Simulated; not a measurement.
# F on Fe(100): change of the work function, part 2 of 3

How does F on the top site change the work function of Fe(100) as the layer fills?

Plane-wave DFT, PBE, built-in PAW (the session's first sound run).

So far, work function, upper face (eV): step 2 (the clean slab) 3.86; step 3 (21 atoms, coverage 0.25 ML, cell 2x2) 5.49.

## Step 4: Adsorbate added, k-mesh 5×5×1, coverage 0.5 ML

System of this step: Fe10F (F/Fe(100)). The cell holds 22 atoms: 20 Fe and 2 F. Its edges and angles: a = 5.740 Å, b = 5.740 Å, c = 25.526 Å, α = 90.0°, β = 90.0°, γ = 90.0°. Vacuum lies along c.

Another coverage, to see how the dipoles act on each other as their distance changes.

input.yaml

```yaml
crystal:
  lattice:
    - [5.74, 0.0, 0.0]
    - [0.0, 5.74, 0.0]
    - [0.0, 0.0, 25.5255247391]
  atoms:
    - { symbol: Fe, position: [0.0, 0.0, 0.3525882462], spin: 2.97 }
    - { symbol: Fe, position: [0.25, 0.25, 0.4088064832], spin: 2.38 }
    - { symbol: Fe, position: [0.0, 0.0, 0.4643528464], spin: 2.5 }
    - { symbol: Fe, position: [0.25, 0.25, 0.520717165], spin: 2.31 }
    - { symbol: Fe, position: [0.0, 0.0, 0.5733682221], spin: 2.92 }
    - { symbol: Fe, position: [0.0, 0.5, 0.3525882462], spin: 2.97 }
    - { symbol: Fe, position: [0.25, 0.75, 0.4088064832], spin: 2.38 }
    - { symbol: Fe, position: [0.0, 0.5, 0.4643528464], spin: 2.5 }
    - { symbol: Fe, position: [0.25, 0.75, 0.520717165], spin: 2.31 }
    - { symbol: Fe, position: [0.0, 0.5, 0.5733682221], spin: 2.92 }
    - { symbol: Fe, position: [0.5, 0.0, 0.3525882462], spin: 2.97 }
    - { symbol: Fe, position: [0.75, 0.25, 0.4088064832], spin: 2.38 }
    - { symbol: Fe, position: [0.5, 0.0, 0.4643528464], spin: 2.5 }
    - { symbol: Fe, position: [0.75, 0.25, 0.520717165], spin: 2.31 }
    - { symbol: Fe, position: [0.5, 0.0, 0.5733682221], spin: 2.92 }
    - { symbol: Fe, position: [0.5, 0.5, 0.3525882462], spin: 2.97 }
    - { symbol: Fe, position: [0.75, 0.75, 0.4088064832], spin: 2.38 }
    - { symbol: Fe, position: [0.5, 0.5, 0.4643528464], spin: 2.5 }
    - { symbol: Fe, position: [0.75, 0.75, 0.520717165], spin: 2.31 }
    - { symbol: Fe, position: [0.5, 0.5, 0.5733682221], spin: 2.92 }
    - { symbol: F, position: [0.0, 0.0, 0.6474117538] }
    - { symbol: F, position: [0.5, 0.5, 0.6474117538] }
magnetization:
  spin_polarized: true
kpoints:
  mp_grid: { grid: [5, 5, 1] }
hamiltonian:
  xc: pbe
scf:
  occupations: { method: fermi_dirac, width: 0.1 }
  convergence: { dr2_threshold: 1.0e-08 }
efield:
  axis: 3
  dipole_correction: true
  ramp_position: 0.97
  ramp_width: 0.06
relax:
  f_tol: 0.02
  max_steps: 60
  constraints: [{ sites: [0, 1, 5, 6, 10, 11, 15, 16] }]
output:
  bader: true
  dos: { projected: true, e_range: [-8, 4] }
  write_potential: true
  write_density: true
  volumetric_format: npy
```

The run is started by

```sh
$ dft run input.yaml --threads 4 --pin off --max-ram 12288MiB --backend cpu --events-out ev --progress --plain --runs-dir out
```

Run time: 11 min. Hardware: 4 threads of Arm Neoverse V2, shared host; peak memory 5 GiB.

Step by step:

| step | energy less that of the first step (eV) | largest force component (eV/Å) |
| --- | --- | --- |
| 1 | 0.0000 | 2.2624 |
| 2 | -0.2119 | 1.3438 |
| 3 | -0.2987 | 0.2841 |
| 4 | -0.3017 | 0.0839 |
| 5 | -0.3029 | 0.0095 |

Forces are held to the 16 operations that the run works with; a distortion that breaks them can't arise in this run.

The atoms that moved most (Å):

| atom | dx | dy | dz | length |
| --- | --- | --- | --- | --- |
| Fe5 | 0.000 | 0.000 | 0.098 | 0.098 |
| Fe20 | 0.000 | 0.000 | 0.098 | 0.098 |
| Fe15 | 0.000 | 0.000 | 0.022 | 0.022 |
| Fe10 | 0.000 | 0.000 | 0.022 | 0.022 |
| F21 | 0.000 | 0.000 | -0.019 | 0.019 |
| F22 | 0.000 | 0.000 | -0.019 | 0.019 |
| Fe9 | 0.000 | 0.000 | -0.015 | 0.015 |
| Fe4 | 0.000 | 0.000 | -0.015 | 0.015 |

The relaxed structure:

```xyz
22
Lattice="5.7400 0.0000 0.0000 0.0000 5.7400 0.0000 0.0000 0.0000 25.5255" Properties=species:S:1:pos:R:3
Fe    0.0000    0.0000    9.0000
Fe    1.4350    1.4350   10.4350
Fe    0.0000    0.0000   11.8664
Fe    1.4350    1.4350   13.2767
Fe    0.0000    0.0000   14.7338
Fe    0.0000    2.8700    9.0000
Fe    1.4350    4.3050   10.4350
Fe    0.0000    2.8700   11.8624
Fe    1.4350    4.3050   13.2767
Fe    0.0000    2.8700   14.6573
Fe    2.8700    0.0000    9.0000
Fe    4.3050    1.4350   10.4350
Fe    2.8700    0.0000   11.8624
Fe    4.3050    1.4350   13.2767
Fe    2.8700    0.0000   14.6573
Fe    2.8700    2.8700    9.0000
Fe    4.3050    4.3050   10.4350
Fe    2.8700    2.8700   11.8664
Fe    4.3050    4.3050   13.2767
Fe    2.8700    2.8700   14.7338
F     0.0000    0.0000   16.5069
F     2.8700    2.8700   16.5069
```

This step gave:

```
energy at zero smearing        : -91217.2655 eV
total moment                   : 52.97 μB
work function, upper face      : 6.721 eV
work function, lower face      : 3.901 eV
dipole along the normal        : -0.5135 e·Å
step between the vacuum levels : 2.820 eV
```

The density of states has structure finer than the step of the table below, so its rows give means over 0.25 eV, whole bins alone (the curve runs from -8 to 1.98 eV). Peaks (eV: height): total -3.700: 57.0, -1.800: 66.5, -1.290: 94.5, -1.110: 76.2, -0.960: 85.9, 1.440: 75.2, 1.800: 62.9; up -3.700: 48.1, -3.190: 40.0, -2.740: 42.5, -1.800: 40.2, -1.260: 53.9, -1.110: 59.0, -0.960: 48.9; down -1.290: 63.3, -0.960: 37.1, 1.170: 37.8, 1.290: 42.1, 1.440: 72.4, 1.800: 59.1, 1.920: 44.4.

Table of density of states by energy, zero at the Fermi level; means over each step; values in states/eV a cell:

| energy (eV) | total | up | down |
| --- | --- | --- | --- |
| -7.75 | 0.570 | 0.530 | 0.0405 |
| -7.50 | 1.28 | 0.638 | 0.637 |
| -7.25 | 1.40 | 0.785 | 0.610 |
| -7.00 | 2.02 | 1.13 | 0.888 |
| -6.75 | 1.49 | 0.499 | 0.996 |
| -6.50 | 0.734 | 0.271 | 0.463 |
| -6.25 | 3.37 | 2.65 | 0.717 |
| -6.00 | 3.12 | 1.08 | 2.04 |
| -5.75 | 4.81 | 3.37 | 1.44 |
| -5.50 | 7.32 | 5.69 | 1.62 |
| -5.25 | 5.25 | 2.80 | 2.45 |
| -5.00 | 8.75 | 5.28 | 3.47 |
| -4.75 | 18.2 | 13.4 | 4.73 |
| -4.50 | 19.0 | 16.0 | 2.96 |
| -4.25 | 19.1 | 16.0 | 3.14 |
| -4.00 | 34.3 | 23.5 | 10.8 |
| -3.75 | 28.7 | 18.6 | 10.1 |
| -3.50 | 23.2 | 19.0 | 4.18 |
| -3.25 | 31.8 | 26.6 | 5.26 |
| -3.00 | 29.7 | 23.0 | 6.68 |
| -2.75 | 35.3 | 30.0 | 5.38 |
| -2.50 | 41.1 | 27.7 | 13.4 |
| -2.25 | 31.6 | 17.2 | 14.4 |
| -2.00 | 29.9 | 21.3 | 8.63 |
| -1.75 | 36.5 | 25.1 | 11.4 |
| -1.50 | 33.7 | 16.7 | 17.0 |
| -1.25 | 51.6 | 30.3 | 21.3 |
| -1.00 | 64.2 | 38.6 | 25.5 |
| -0.75 | 34.7 | 16.2 | 18.5 |
| -0.50 | 30.4 | 14.2 | 16.1 |
| -0.25 | 24.8 | 13.9 | 10.9 |
| 0.00 | 20.9 | 6.58 | 14.3 |
| 0.25 | 18.8 | 4.23 | 14.5 |
| 0.50 | 18.2 | 4.14 | 14.1 |
| 0.75 | 20.3 | 2.61 | 17.6 |
| 1.00 | 20.8 | 3.15 | 17.7 |
| 1.25 | 29.3 | 3.12 | 26.2 |
| 1.50 | 36.8 | 3.33 | 33.5 |
| 1.75 | 37.4 | 4.09 | 33.4 |

Projected DOS per atom over height of the atomic layer and energy from the Fermi level. Layers: Fe4 Fe4 Fe4 Fe4 Fe4 F2 from below.

Ten even steps from '_' (0.00 states/eV) to '@' (3.37 states/eV), each cell a mean:
```
--++**++==__
++==--====__
--..::..==__
++......==__
--::::::::__
::++++++--__
==@@%%@@++__
++%%####==__
**==----**..
**--====++__
##--==--++__
==--++====..
----::::::++
----::::--##
....::..--@@
________..--
________..--
____________
____________
____________
____________
____________
```
Columns: height of the atomic layer (Å) from 9 to 16.5 (not evenly spaced); rows upwards: energy from the Fermi level (eV) from -7.96 to 1.95.

Projected DOS per atom, spin up over height of the atomic layer and energy from the Fermi level. Layers: Fe4 Fe4 Fe4 Fe4 Fe4 F2 from below.

Ten even steps from '_' (0.00 states/eV) to '@' (2.39 states/eV), each cell a mean:
```
____________
____________
____________
____________
__..::::..__
..----==..__
--%%##@@--__
--##++**--__
**----::##..
##::--::++..
@@----==**__
**==**++++..
==--::----__
==--------..
..::::..--@@
__________..
________..==
____________
____________
____________
____________
____________
```
Columns: height of the atomic layer (Å) from 9 to 16.5 (not evenly spaced); rows upwards: energy from the Fermi level (eV) from -7.96 to 1.95.

Projected DOS per atom, spin down over height of the atomic layer and energy from the Fermi level. Layers: Fe4 Fe4 Fe4 Fe4 Fe4 F2 from below.

Ten even steps from '0' (0.00 states/eV) to '9' (2.12 states/eV), each cell a mean:
```
588860
865660
522160
712050
511130
333330
445440
455530
121210
233320
112100
011100
011117
000009
000003
000004
000000
000000
000000
000000
000000
000000
```
Columns: height of the atomic layer (Å) from 9 to 16.5 (not evenly spaced); rows upwards: energy from the Fermi level (eV) from -7.96 to 1.95.

Site moment by atom:

| atom | site moment (μB) |
| --- | --- |
| Fe1 | 2.97 |
| Fe2 | 2.41 |
| Fe3 | 2.40 |
| Fe4 | 2.37 |
| Fe5 | 2.60 |
| Fe6 | 2.98 |
| Fe7 | 2.41 |
| Fe8 | 2.42 |
| Fe9 | 2.37 |
| Fe10 | 3.01 |
| Fe11 | 2.98 |
| Fe12 | 2.41 |
| Fe13 | 2.42 |
| Fe14 | 2.37 |
| Fe15 | 3.01 |
| Fe16 | 2.97 |
| Fe17 | 2.41 |
| Fe18 | 2.40 |
| Fe19 | 2.37 |
| Fe20 | 2.60 |
| F21 | 0.14 |
| F22 | 0.14 |

The relaxation took 5 steps and lowered the energy by 0.30 eV; the largest force on the free atoms ends at 0.0095 eV/Å.

The covered face has 6.72 eV, +2.86 eV against the clean one; the bare back face has moved by +0.07 eV, a measure of how thin the slab is.

## Step 5: Adsorbate added, k-mesh 10×10×1, coverage 1 ML

System of this step: Fe5F (F/Fe(100)). The cell holds 6 atoms: 5 Fe and 1 F. Cell: a = 2.870 Å, b = 2.870 Å, c = 25.526 Å, α = 90.0°, β = 90.0°, γ = 90.0°. Vacuum lies along c.

input.yaml, the sections that differ from step 4:

```yaml
crystal:
  lattice:
    - [2.87, 0.0, 0.0]
    - [0.0, 2.87, 0.0]
    - [0.0, 0.0, 25.5255247391]
  atoms:
    - { symbol: Fe, position: [0.0, 0.0, 0.3525882462], spin: 2.97 }
    - { symbol: Fe, position: [0.5, 0.5, 0.4088064832], spin: 2.38 }
    - { symbol: Fe, position: [0.0, 0.0, 0.4643528464], spin: 2.5 }
    - { symbol: Fe, position: [0.5, 0.5, 0.520717165], spin: 2.31 }
    - { symbol: Fe, position: [0.0, 0.0, 0.5733682221], spin: 2.92 }
    - { symbol: F, position: [0.0, 0.0, 0.6474117538] }
kpoints:
  mp_grid: { grid: [10, 10, 1] }
relax:
  f_tol: 0.02
  max_steps: 60
  constraints: [{ sites: [0, 1] }]
output:
  bader: true
  write_potential: true
  write_density: true
  volumetric_format: npy
# magnetization, hamiltonian, scf, efield: as in step 4
```

Wall time 88 s (4 threads); peak memory 0.83 GiB; 5.7 min of CPU time.

Relaxation path:

| step | energy less that of the first step (eV) | largest force component (eV/Å) |
| --- | --- | --- |
| 1 | 0.0000 | 3.5513 |
| 2 | -0.2569 | 2.0397 |
| 3 | -0.3365 | 0.2644 |
| 4 | -0.3379 | 0.0409 |
| 5 | -0.3380 | 0.0020 |

Forces are held to the 8 operations that the run works with; a distortion that breaks them can't arise in this run.

The atoms that moved most (Å):

| atom | dx | dy | dz | length |
| --- | --- | --- | --- | --- |
| F6 | 0.000 | 0.000 | -0.099 | 0.099 |
| Fe5 | 0.000 | 0.000 | 0.072 | 0.072 |
| Fe4 | 0.000 | 0.000 | -0.044 | 0.044 |

The relaxed structure:

```cif
data_structure
_symmetry_space_group_name_H-M 'P 1'
_symmetry_Int_Tables_number 1
_cell_length_a 2.8700
_cell_length_b 2.8700
_cell_length_c 25.5255
_cell_angle_alpha 90.000
_cell_angle_beta 90.000
_cell_angle_gamma 90.000
_cell_volume 210.25
loop_
_atom_site_label
_atom_site_type_symbol
_atom_site_fract_x
_atom_site_fract_y
_atom_site_fract_z
_atom_site_occupancy
Fe1 Fe 0.00000 0.00000 0.35259 1
Fe2 Fe 0.50000 0.50000 0.40881 1
Fe3 Fe 0.00000 0.00000 0.46455 1
Fe4 Fe 0.50000 0.50000 0.51901 1
Fe5 Fe 0.00000 0.00000 0.57617 1
F6 F 0.00000 0.00000 0.64355 1
```

The relaxation took 5 steps and lowered the energy by 0.34 eV; the largest force on the free atoms ends at 0.0020 eV/Å.

The covered face has 8.67 eV, +4.81 eV against the clean one; the bare back face has moved by +0.01 eV, a measure of how thin the slab is.

## Step 6: Work function against coverage

This step: plane-wave DFT, PBE, built-in PAW; work function against coverage.

The runs are now put side by side.

This step gave:

```yaml
work_function_of_the_clean_face: 3.856 eV
largest_change_of_the_work_function: 4.811 eV
```

The work function of the covered face by coverage:

| coverage (adsorbates/nm²) | work function of the covered face (eV) |
| --- | --- |
| 0.00 | 3.86 |
| 3.04 | 5.49 |
| 6.07 | 6.72 |
| 12.14 | 8.67 |

The dipole per adsorbate comes from the change of the cell's dipole. Coverage, by row:

| coverage (1/nm²) | coverage (ML) | work function (eV) | change (eV) | dipole per adsorbate, positive end outwards (debye) | mean height of the added atoms over the highest substrate atom (Å) |
| --- | --- | --- | --- | --- | --- |
| 3.035 | 0.25 | 5.492 | 1.636 | -1.403 | 1.797 |
| 6.07 | 0.5 | 6.721 | 2.865 | -1.222 | 1.773 |
| 12.14 | 1 | 8.668 | 4.811 | -1.049 | 1.72 |

## Step 7: The 0.25 ML cell at another level of theory, cutoff 1320 eV, functional PBE

This step: plane-wave DFT, PBE, norm-conserving.

System of this step: Fe20F (F/Fe(100)). The cell holds 21 atoms: 20 Fe and 1 F. Cell: a = 5.740 Å, b = 5.740 Å, c = 25.526 Å, α = 90.0°, β = 90.0°, γ = 90.0°. Vacuum lies along c.

The geometry is kept and the functional is PBE; other changes against the main runs: norm-conserving files and cutoff 420 → 1320.

input.yaml

```yaml
crystal:
  lattice:
    - [5.74, 0.0, 0.0]
    - [0.0, 5.74, 0.0]
    - [0.0, 0.0, 25.5255247391]
  atoms:
    - { symbol: Fe, position: [0.0, 0.0, 0.3525882462], spin: 2.5 }
    - { symbol: Fe, position: [0.25, 0.25, 0.4088064832], spin: 2.5 }
    - { symbol: Fe, position: [0.0, 0.0, 0.4647841414], spin: 2.5 }
    - { symbol: Fe, position: [0.2486684093, 0.2486684093, 0.5205076336], spin: 2.5 }
    - { symbol: Fe, position: [0.0, 0.0, 0.580265871], spin: 2.5 }
    - { symbol: Fe, position: [0.0, 0.5, 0.3525882462], spin: 2.5 }
    - { symbol: Fe, position: [0.25, 0.75, 0.4088064832], spin: 2.5 }
    - { symbol: Fe, position: [0.0, 0.5, 0.4645117942], spin: 2.5 }
    - { symbol: Fe, position: [0.2486684093, 0.7513315907, 0.5205076336], spin: 2.5 }
    - { symbol: Fe, position: [0.0, 0.5, 0.5733773644], spin: 2.5 }
    - { symbol: Fe, position: [0.5, 0.0, 0.3525882462], spin: 2.5 }
    - { symbol: Fe, position: [0.75, 0.25, 0.4088064832], spin: 2.5 }
    - { symbol: Fe, position: [0.5, 0.0, 0.4645117942], spin: 2.5 }
    - { symbol: Fe, position: [0.7513315907, 0.2486684093, 0.5205076336], spin: 2.5 }
    - { symbol: Fe, position: [0.5, 0.0, 0.5733773644], spin: 2.5 }
    - { symbol: Fe, position: [0.5, 0.5, 0.3525882462], spin: 2.5 }
    - { symbol: Fe, position: [0.75, 0.75, 0.4088064832], spin: 2.5 }
    - { symbol: Fe, position: [0.5, 0.5, 0.4644799919], spin: 2.5 }
    - { symbol: Fe, position: [0.7513315907, 0.7513315907, 0.5205076336], spin: 2.5 }
    - { symbol: Fe, position: [0.5, 0.5, 0.5721425661], spin: 2.5 }
    - { symbol: F, position: [0.0, 0.0, 0.6506566261] }
magnetization:
  spin_polarized: true
kpoints:
  mp_grid: { grid: [5, 5, 1] }
hamiltonian:
  xc: pbe
  pseudopotentials: { kind: nc }
scf:
  occupations: { method: fermi_dirac, width: 0.1 }
  convergence: { dr2_threshold: 1.0e-08 }
efield:
  axis: 3
  dipole_correction: true
  ramp_position: 0.97
  ramp_width: 0.06
output:
  write_potential: true
  write_density: true
  volumetric_format: npy
```

It took 15 min on 4 threads; peak memory 9.1 GiB; 61 min of CPU time.

Numbers from this step:

- energy at zero smearing: -71450.2211 eV
- total moment: 53.17 μB
- work function, upper face: 5.498 eV
- work function, lower face: 3.863 eV
- dipole along the normal: -0.2978 e·Å
- step between the vacuum levels: 1.635 eV

Site moment by atom:

| atom | site moment (μB) |
| --- | --- |
| Fe1 | 2.96 |
| Fe2 | 2.41 |
| Fe3 | 2.43 |
| Fe4 | 2.36 |
| Fe5 | 2.71 |
| Fe6 | 2.97 |
| Fe7 | 2.41 |
| Fe8 | 2.48 |
| Fe9 | 2.36 |
| Fe10 | 2.95 |
| Fe11 | 2.97 |
| Fe12 | 2.41 |
| Fe13 | 2.48 |
| Fe14 | 2.36 |
| Fe15 | 2.95 |
| Fe16 | 2.96 |
| Fe17 | 2.41 |
| Fe18 | 2.51 |
| Fe19 | 2.36 |
| Fe20 | 2.94 |
| F21 | 0.15 |

The work function comes to 5.50 eV, +0.01 eV from the first level.

## Step 8: The 0.25 ML cell at another level of theory, cutoff 1500 eV, functional PBE

This step: plane-wave DFT, PBE, JTH PAW.

The geometry is kept and the functional is PBE; other changes against the main runs: JTH PAW files and cutoff 420 → 1500.

Edit input.yaml of step 7 so:

```diff
@@ -33,3 +33,3 @@
   xc: pbe
-  pseudopotentials: { kind: nc }
+  pseudopotentials: { kind: paw, source: jth }
 scf:
```

Wall time 18 min (4 threads); peak memory 10 GiB.

This step gave:

* energy at zero smearing: -90399.4437 eV
* total moment: 53.30 μB
* work function, upper face: 5.504 eV
* dipole along the normal: -0.2988 e·Å
* step between the vacuum levels: 1.641 eV

The work function comes to 5.50 eV, +0.01 eV from the first level.

(Part 2 of 3 ends here.)

[Logs are printed without paths, hosts, clocks, repeated set-up lines and the standing remarks that a program may print on its own settings, such as how far it seeks lower states.]

[Hosts, paths, dates, database ids (printed as entryN), source tags and the programs' standing remarks are cut or masked in the printed files.]

[Maps of the electrostatic potential energy from the program leave out the sawtooth potential of an applied field or a dipole correction, so their vacuum need not be flat; planar profiles and work functions include it.]
